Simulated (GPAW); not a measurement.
# SnGe (honeycomb monolayer): sheet polarisability

Wanted: the sheet polarisability of SnGe (honeycomb monolayer), with cost.

Program: GPAW 26.7.0. Level of theory: LDA and many-body steps on it, plane waves. Results are calculated unless marked as measured.

## Step 1: Starting point

The cell holds 2 atoms: 1 Sn and 1 Ge. Its edges and angles: a = 4.251 Å, b = 4.251 Å, c = 11.400 Å, α = 90.0°, β = 90.0°, γ = 120.0°. Vacuum lies along c.

As a file:

```xyz
2
Lattice="4.2515 0.0000 0.0000 -2.1257 3.6819 0.0000 0.0000 0.0000 11.4000" Properties=species:S:1:pos:R:3
Sn    0.0000    2.4546    5.3368
Ge    2.1257    1.2273    6.0632
```

The structure was relaxed with LDA. The runs that relaxed it are not among those shown.

## Step 2: Empty states on the mesh, 12×12×1 mesh, 237 bands

This step: GPAW 26.7.0; DFT, LDA, plane waves, PAW.

The sums over transitions need many empty states on a uniform mesh; this step solves for them.

run.py reads:

```python
import json
import numpy as np
from gpaw.mpi import world
from gpaw import GPAW

calc = GPAW('gs.gpw').fixed_density(kpts={'size': (12, 12, 1), 'gamma': True},
    nbands=276,
    convergence={'bands': 237},
    txt='nscf.txt')
calc.write('full.gpw', mode='all')
res = {}
kpts = calc.get_ibz_k_points()
res['kpts'] = kpts
res['eigenvalues'] = [calc.get_eigenvalues(kpt=k) for k in range(len(kpts))]
res['n_electrons'] = calc.get_number_of_electrons()

if world.rank == 0:
    with open('result.json', 'w') as f:
        json.dump(res, f, default=lambda x: x.tolist())
```

Run with:

```bash
> mpirun -n 4 gpaw python run.py
```

Numbers of over 12 decimals in the logs are rounded to 6 here.

The program printed:

```text
Diagonalizing LCAO Hamiltonian
Converting LCAO to pw mode
convergence criteria:
- Maximum integral of absolute [eigenst]ate change: 4e-08 eV^2 / valence electron
maximum number of iterations: 100

SCF iterations
|iter     |     time |      energy | eigst |  dens |
|iter:   1|  |             | +4.59 |       |
|iter:   2|  |             | +3.39 |       |
|iter:   3|  |             | +2.30 |       |
[...]
|iter:  15|  |             | -7.04 |       |
|iter:  16|  |             | -7.35 |       |
|iter:  17|  |             | -7.71c|       |
SCF steps: 17
  __  _  _
 | _ |_)|_||  |
 |__||  | ||/\| - 26.7.0

Input parameters:
  mode=PW(ecut=450.000000),
  convergence={'bands': 237},
  gpts=array([21, 21, 56]),
  kpts=MonkhorstPack(size=(12, 12, 1), gamma=True),
  maxiter=100,
  nbands=276,
  occupations=Occupations(name='fermi-dirac', width=0.001, fixmagmom=False),
  parallel={},
  xc=XC(name='LDA')
# Writing to full.gpw (mode='all')
  [... matrices ...]

timing:  # [seconds]
  Total: 0.118  # ━━━━━━━━━━━━━━━━━━━━━━━━━━━━━━━━━━━━━━━━━━━━━━━━━━━━━━━━━━━
```

Wall time 3.8 min (4 MPI ranks of Arm Neoverse V1, shared host); peak memory 1.3 GiB; 15 min of CPU time.

Numbers from this step:

```
gap                                                           : 0.2069 eV
k of the valence top                                          : 0.3333, 0.3333, 0
k of the conduction bottom                                    : 0.3333, 0.3333, 0
least direct gap                                              : 0.2069 eV
k points computed                                             : 19
lowest point of the top converged band, above the valence top : 66.0249 eV
```

On this mesh the gap is 0.207 eV.

## Step 3: RPA response

The response function is computed on a frequency grid, with local fields up to the given cutoff.

This step: linear response, RPA, on LDA, plane waves, PAW.

run.py reads:

```python
import json
import numpy as np
from gpaw.mpi import world
from gpaw.response.df import DielectricFunction

df = DielectricFunction('full.gpw',
    ecut=50,
    nbands=237,
    eta=0.2,
    frequencies={'type': 'nonlinear', 'domega0': 0.05, 'omega2': 10.0},
    intraband=False,
    truncation='2D',
    txt='df.txt')
res = {'optical': {}, 'eels': []}
for d in 'x':
    y0, y = df.get_polarizability(direction=d, xc='RPA', filename=None)
    res['optical'][d] = [y0.real, y0.imag, y.real, y.imag]
res['w'] = df.get_frequencies()
for q_c in [[0.0833333333, 0, 0], [0.25, 0, 0], [0.5, 0, 0], [0.75, 0, 0], [1.25, 0, 0]]:
    res['eels'].append(df.get_eels_spectrum(q_c=q_c, xc='RPA', filename=None))

if world.rank == 0:
    with open('result.json', 'w') as f:
        json.dump(res, f, default=lambda x: x.tolist())
```

Run with:

```bash
> mpirun -n 4 gpaw python run.py
```

The program printed:

```text
Using integrator: PointIntegrator
NonLinearFrequencyDescriptor(from 0.000 to 90.317 eV, 382 points)
Nonperiodic BCs:  [False False  True]
Using integrator: PointIntegrator
NonLinearFrequencyDescriptor(from 0.000 to 90.317 eV, 382 points)
Nonperiodic BCs:  [False False  True]

Calculating chi0 body with:
    Ground state adapter containing:
    Number of spins: 1
    Number of kpoints: 144
    Number of irreducible kpoints: 19
    Number of completely occupied states: 9
    Number of partially occupied states: 9
    Occupied states memory: 3.391479 M / cpu

    Linear response parametrization:
    q_c: [0.0, 0.0, 0.0]
    Number of frequency points: 382
    Planewave cutoff: 50.0
    Number of bands: 237
    Number of planewaves: 151
    Broadening (eta): 0.2
    comm.size: 4
    kncomm.size: 4
    blockcomm.size: 1

    Memory estimate of potentially large arrays:
        chi0_wGG: 132.903778 M / cpu
Integrating chi0 body.

Symmetries of q_c:
    Direct symmetries (Uq -> q): 6
    Indirect symmetries (TUq -> q): 6
In total 12 allowed symmetries.

  [... matrices ...]
19 groups of equivalent kpoints. 86.805556% reduction.

Integral kind: spectral function

Calculating chi0 optical extensions with:
    Ground state adapter containing:
    Number of spins: 1
    Number of kpoints: 144
    Number of irreducible kpoints: 19
    Number of completely occupied states: 9
    Number of partially occupied states: 9
    Occupied states memory: 3.391479 M / cpu

    Linear response parametrization:
    Number of frequency points: 382
    Planewave cutoff: 50.0
    Number of bands: 237
    Number of planewaves: 151
    Broadening (eta): 0.2
Integrating chi0 head and wings.

Symmetries of q_c:
    Direct symmetries (Uq -> q): 6
    Indirect symmetries (TUq -> q): 6
In total 12 allowed symmetries.

  [... matrices ...]
19 groups of equivalent kpoints. 86.805556% reduction.

Integral kind: spectral function wings

Calculating chi0 body with:
    Ground state adapter containing:
    Number of spins: 1
    Number of kpoints: 144
    Number of irreducible kpoints: 19
    Number of completely occupied states: 9
    Number of partially occupied states: 9
    Occupied states memory: 3.391479 M / cpu

    Linear response parametrization:
    q_c: [0.0833333333, 0.0, 0.0]
    Number of frequency points: 382
    Planewave cutoff: 50.0
    Number of bands: 237
    Number of planewaves: 149
    Broadening (eta): 0.2
    comm.size: 4
    kncomm.size: 4
    blockcomm.size: 1

    Memory estimate of potentially large arrays:
        chi0_wGG: 129.406464 M / cpu
Integrating chi0 body.

Symmetries of q_c:
    Direct symmetries (Uq -> q): 2
    Indirect symmetries (TUq -> q): 0
In total 2 allowed symmetries.

  [... matrices ...]
78 groups of equivalent kpoints. 45.833333% reduction.

Integral kind: spectral function

[... 4 further calls ...]
```

Run time: 2.1 min. Hardware: 4 MPI ranks; peak memory 2.6 GiB.

Numbers from this step:

* static polarisability of the sheet (Å): 44.19
* the same without local fields: 45.44

The static value is 44.19.

The Im polarisability of the sheet has structure finer than the step of the table below, so its rows give means over 2 eV, whole bins alone (the curve runs from 0 to 39.8 eV). Peaks (eV: height): xx, no local fields 0.2: 27.4, 2.8: 7.30; xx, local fields 0.2: 26.8.

RPA, broadening 0.2 eV. Table of Im polarisability of the sheet by photon energy; means over each step:

```
photon energy (eV)  xx, no local fields (Å)  xx, local fields (Å)
                 2                     6.54                  6.02
                 4                     4.28                  3.93
                 6                     1.19                  1.17
                 8                    0.394                 0.434
                10                    0.184                 0.189
                12                    0.104                 0.107
                14                   0.0659                0.0671
                16                   0.0434                0.0550
                18                   0.0261                0.0354
                20                   0.0217                0.0281
                22                   0.0383                0.0401
                24                   0.0341                0.0374
                26                   0.0335                0.0344
                28                   0.0267                0.0313
                30                   0.0219                0.0231
                32                   0.0251                0.0229
                34                   0.0219                0.0209
                36                   0.0180                0.0167
                38                   0.0184                0.0162
```

## Step 4: RPA response, local-field cutoff (12×12×1 mesh, 237 bands, screening to 15 eV, broadening 0.2 eV)

run.py, as its differences from that of step 3:

```diff
@@ -6,3 +6,3 @@
 df = DielectricFunction('full.gpw',
-    ecut=50,
+    ecut=15,
     nbands=237,
@@ -18,3 +18,3 @@
 res['w'] = df.get_frequencies()
-for q_c in [[0.0833333333, 0, 0], [0.25, 0, 0], [0.5, 0, 0], [0.75, 0, 0], [1.25, 0, 0]]:
+for q_c in [[0.5, 0, 0]]:
     res['eels'].append(df.get_eels_spectrum(q_c=q_c, xc='RPA', filename=None))
```

Run with:

```bash
> mpirun -n 4 gpaw python run.py
```

The program printed:

```text
Using integrator: PointIntegrator
NonLinearFrequencyDescriptor(from 0.000 to 90.317 eV, 382 points)
Nonperiodic BCs:  [False False  True]
Using integrator: PointIntegrator
NonLinearFrequencyDescriptor(from 0.000 to 90.317 eV, 382 points)
Nonperiodic BCs:  [False False  True]

Calculating chi0 body with:
    Ground state adapter containing:
    Number of spins: 1
    Number of kpoints: 144
    Number of irreducible kpoints: 19
    Number of completely occupied states: 9
    Number of partially occupied states: 9
    Occupied states memory: 3.391479 M / cpu

    Linear response parametrization:
    q_c: [0.0, 0.0, 0.0]
    Number of frequency points: 382
    Planewave cutoff: 15.0
    Number of bands: 237
    Number of planewaves: 25
    Broadening (eta): 0.2
    comm.size: 4
    kncomm.size: 4
    blockcomm.size: 1

    Memory estimate of potentially large arrays:
        chi0_wGG: 3.643036 M / cpu
Integrating chi0 body.

Symmetries of q_c:
    Direct symmetries (Uq -> q): 6
    Indirect symmetries (TUq -> q): 6
In total 12 allowed symmetries.

  [... matrices ...]
19 groups of equivalent kpoints. 86.805556% reduction.

Integral kind: spectral function

Calculating chi0 optical extensions with:
    Ground state adapter containing:
    Number of spins: 1
    Number of kpoints: 144
    Number of irreducible kpoints: 19
    Number of completely occupied states: 9
    Number of partially occupied states: 9
    Occupied states memory: 3.391479 M / cpu

    Linear response parametrization:
    Number of frequency points: 382
    Planewave cutoff: 15.0
    Number of bands: 237
    Number of planewaves: 25
    Broadening (eta): 0.2
Integrating chi0 head and wings.

Symmetries of q_c:
    Direct symmetries (Uq -> q): 6
    Indirect symmetries (TUq -> q): 6
In total 12 allowed symmetries.

  [... matrices ...]
19 groups of equivalent kpoints. 86.805556% reduction.

Integral kind: spectral function wings

Calculating chi0 body with:
    Ground state adapter containing:
    Number of spins: 1
    Number of kpoints: 144
    Number of irreducible kpoints: 19
    Number of completely occupied states: 9
    Number of partially occupied states: 9
    Occupied states memory: 3.391479 M / cpu

    Linear response parametrization:
    q_c: [0.5, 0.0, 0.0]
    Number of frequency points: 382
    Planewave cutoff: 15.0
    Number of bands: 237
    Number of planewaves: 24
    Broadening (eta): 0.2
    comm.size: 4
    kncomm.size: 4
    blockcomm.size: 1

    Memory estimate of potentially large arrays:
        chi0_wGG: 3.357421875 M / cpu
Integrating chi0 body.

Symmetries of q_c:
    Direct symmetries (Uq -> q): 2
    Indirect symmetries (TUq -> q): 2
In total 4 allowed symmetries.

  [... matrices ...]
43 groups of equivalent kpoints. 70.138889% reduction.

Integral kind: spectral function
```

Run time: 26 s. Hardware: 4 MPI ranks; peak memory 1.4 GiB; 1.7 min of CPU time.

Numbers from this step:

```
static polarisability of the sheet (Å) : 44.72
the same without local fields          : 45.44
```

The static value is 44.72.

The Im polarisability of the sheet has structure finer than the step of the table below, so its rows give means over 2 eV, whole bins alone (the curve runs from 0 to 39.8 eV). Peaks (eV: height): xx, no local fields 0.2: 27.4, 2.8: 7.30; xx, local fields 0.2: 27.0, 2.8: 6.86.

RPA, broadening 0.2 eV. Table of Im polarisability of the sheet by photon energy; means over each step:

```
photon energy (eV)  xx, no local fields (Å)  xx, local fields (Å)
                 2                     6.54                  6.30
                 4                     4.28                  3.96
                 6                     1.19                  1.14
                 8                    0.394                 0.416
                10                    0.184                 0.187
                12                    0.104                 0.108
                14                   0.0659                0.0695
                16                   0.0434                0.0571
                18                   0.0261                0.0347
                20                   0.0217                0.0289
                22                   0.0383                0.0422
                24                   0.0341                0.0373
                26                   0.0335                0.0348
                28                   0.0267                0.0296
                30                   0.0219                0.0221
                32                   0.0251                0.0238
                34                   0.0219                0.0216
                36                   0.0180                0.0175
                38                   0.0184                0.0175
```

## Step 5: RPA response, fewer bands (12×12×1 mesh, 14 bands, screening to 50 eV, broadening 0.2 eV)

run.py, as its differences from that of step 4:

```diff
@@ -6,4 +6,4 @@
 df = DielectricFunction('full.gpw',
-    ecut=15,
-    nbands=237,
+    ecut=50,
+    nbands=14,
     eta=0.2,
@@ -18,3 +18,3 @@
 res['w'] = df.get_frequencies()
-for q_c in [[0.5, 0, 0]]:
+for q_c in []:
     res['eels'].append(df.get_eels_spectrum(q_c=q_c, xc='RPA', filename=None))
```

Run with:

```bash
> mpirun -n 4 gpaw python run.py
```

The program printed:

```text
Using integrator: PointIntegrator
NonLinearFrequencyDescriptor(from 0.000 to 27.934 eV, 260 points)
Nonperiodic BCs:  [False False  True]
Using integrator: PointIntegrator
NonLinearFrequencyDescriptor(from 0.000 to 27.934 eV, 260 points)
Nonperiodic BCs:  [False False  True]

Calculating chi0 body with:
    Ground state adapter containing:
    Number of spins: 1
    Number of kpoints: 144
    Number of irreducible kpoints: 19
    Number of completely occupied states: 9
    Number of partially occupied states: 9
    Occupied states memory: 3.391479 M / cpu

    Linear response parametrization:
    q_c: [0.0, 0.0, 0.0]
    Number of frequency points: 260
    Planewave cutoff: 50.0
    Number of bands: 14
    Number of planewaves: 151
    Broadening (eta): 0.2
    comm.size: 4
    kncomm.size: 4
    blockcomm.size: 1

    Memory estimate of potentially large arrays:
        chi0_wGG: 90.458069 M / cpu
Integrating chi0 body.

Symmetries of q_c:
    Direct symmetries (Uq -> q): 6
    Indirect symmetries (TUq -> q): 6
In total 12 allowed symmetries.

  [... matrices ...]
19 groups of equivalent kpoints. 86.805556% reduction.

Integral kind: spectral function

Calculating chi0 optical extensions with:
    Ground state adapter containing:
    Number of spins: 1
    Number of kpoints: 144
    Number of irreducible kpoints: 19
    Number of completely occupied states: 9
    Number of partially occupied states: 9
    Occupied states memory: 3.391479 M / cpu

    Linear response parametrization:
    Number of frequency points: 260
    Planewave cutoff: 50.0
    Number of bands: 14
    Number of planewaves: 151
    Broadening (eta): 0.2
Integrating chi0 head and wings.

Symmetries of q_c:
    Direct symmetries (Uq -> q): 6
    Indirect symmetries (TUq -> q): 6
In total 12 allowed symmetries.

  [... matrices ...]
19 groups of equivalent kpoints. 86.805556% reduction.

Integral kind: spectral function wings
```

Wall time 5.2 s (4 MPI ranks); peak memory 2.1 GiB.

This step gave:

```yaml
static_polarisability_of_the_sheet_a: 43.93
the_same_without_local_fields: 45.39
```

## Step 6: RPA response, scissors (12×12×1 mesh, 237 bands, screening to 50 eV, broadening 0.2 eV)

run.py, as its differences from that of step 5:

```diff
@@ -7,3 +7,3 @@
     ecut=50,
-    nbands=14,
+    nbands=237,
     eta=0.2,
@@ -12,2 +12,3 @@
     truncation='2D',
+    eshift=0.5,
     txt='df.txt')
```

Run with:

```bash
> mpirun -n 4 gpaw python run.py
```

The program printed:

```text
Using integrator: PointIntegrator
NonLinearFrequencyDescriptor(from 0.000 to 90.317 eV, 382 points)
Nonperiodic BCs:  [False False  True]
Using integrator: PointIntegrator
NonLinearFrequencyDescriptor(from 0.000 to 90.317 eV, 382 points)
Nonperiodic BCs:  [False False  True]

Calculating chi0 body with:
    Ground state adapter containing:
    Number of spins: 1
    Number of kpoints: 144
    Number of irreducible kpoints: 19
    Number of completely occupied states: 9
    Number of partially occupied states: 9
    Occupied states memory: 3.391479 M / cpu

[...]
Ground state adapter containing:
    Number of spins: 1
    Number of kpoints: 144
    Number of irreducible kpoints: 19
    Number of completely occupied states: 9
    Number of partially occupied states: 9
    Occupied states memory: 3.391479 M / cpu

    Linear response parametrization:
    Number of frequency points: 382
    Planewave cutoff: 50.0
    Number of bands: 237
    Number of planewaves: 151
    Broadening (eta): 0.2
Integrating chi0 head and wings.

Symmetries of q_c:
    Direct symmetries (Uq -> q): 6
    Indirect symmetries (TUq -> q): 6
In total 12 allowed symmetries.

  [... matrices ...]
19 groups of equivalent kpoints. 86.805556% reduction.

Integral kind: spectral function wings
```

Run time: 18 s. Hardware: 4 MPI ranks; peak memory 2.5 GiB; 70 s of CPU time.

This step gave:

* static polarisability of the sheet (Å): 25.80
* the same without local fields: 26.45

The static value is 25.80.

## Step 7: RPA response, unknown integration mode (12×12×1 mesh, 237 bands, screening to 30 eV, broadening 0.2 eV)

run.py, as its differences from that of step 6:

```diff
@@ -6,3 +6,3 @@
 df = DielectricFunction('full.gpw',
-    ecut=50,
+    ecut=30,
     nbands=237,
@@ -12,3 +12,3 @@
     truncation='2D',
-    eshift=0.5,
+    integrationmode='gaussian',
     txt='df.txt')
```

Run with:

```bash
> mpirun -n 4 gpaw python run.py
```

The program printed:

```text

--- the script ended with ---
ValueError: Integration mode "gaussian" not implemented.
```

Elapsed: 12 s, on 4 MPI ranks; peak memory 0.61 GiB.

The run stopped with an error after 12 s.

The program's words: ValueError: Integration mode "gaussian" not implemented.

The fault put into this input: unknown integration mode.

## Step 8: The runs together

Times are wall times on 4 MPI ranks of Arm Neoverse V1, shared host, good to a factor of about two.

The polarisability of a sheet is α = (ε − 1) L / 4π, with L the height of the cell, and does not depend on L.

```
                                                                                              run  static polarisability (Å)  without local fields     time
                                                                                     RPA response                      44.19                 45.44  2.1 min
RPA response, local-field cutoff (12×12×1 mesh, 237 bands, screening to 15 eV, broadening 0.2 eV)                      44.72                 45.44     26 s
        RPA response, fewer bands (12×12×1 mesh, 14 bands, screening to 50 eV, broadening 0.2 eV)                      43.93                 45.39    5.2 s
          RPA response, scissors (12×12×1 mesh, 237 bands, screening to 50 eV, broadening 0.2 eV)                      25.80                 26.45     18 s
```

## Step 9: What came out

```
RPA response                                                                                      : static polarisability (Å) 44.19
RPA response, local-field cutoff (12×12×1 mesh, 237 bands, screening to 15 eV, broadening 0.2 eV) : static polarisability (Å) 44.72
RPA response, fewer bands (12×12×1 mesh, 14 bands, screening to 50 eV, broadening 0.2 eV)         : static polarisability (Å) 43.93
RPA response, scissors (12×12×1 mesh, 237 bands, screening to 50 eV, broadening 0.2 eV)           : static polarisability (Å) 25.80
```

In the optical limit the electronic static polarisability (Å) is 44.19, against 45.44 without local fields. RPA response, local-field cutoff (12×12×1 mesh, 237 bands, screening to 15 eV, broadening 0.2 eV): static polarisability (Å) = 44.72. RPA response, fewer bands (12×12×1 mesh, 14 bands, screening to 50 eV, broadening 0.2 eV): static polarisability (Å) = 43.93. RPA response, scissors (12×12×1 mesh, 237 bands, screening to 50 eV, broadening 0.2 eV): static polarisability (Å) = 25.80. ε(0) converges slowly with a Γ-centred mesh, and this one is not shown settled. Unless a shift is named, the levels are those of the density functional, and only a kernel with a long-range part can bind an exciton.

[Paths, hosts, dates, memory and timing lines, banners, echoed tables and standing remarks are left out of the program output.]

[Logs are printed without paths, hosts, clocks, repeated set-up lines and the standing remarks that a program may print on its own settings, such as how far it seeks lower states.]

[Runs of the session that timed out or met a known fault of the program may be left out.]

[Hosts, paths, dates, database ids (printed as entryN), source tags and the programs' standing remarks are cut or masked in the printed files.]
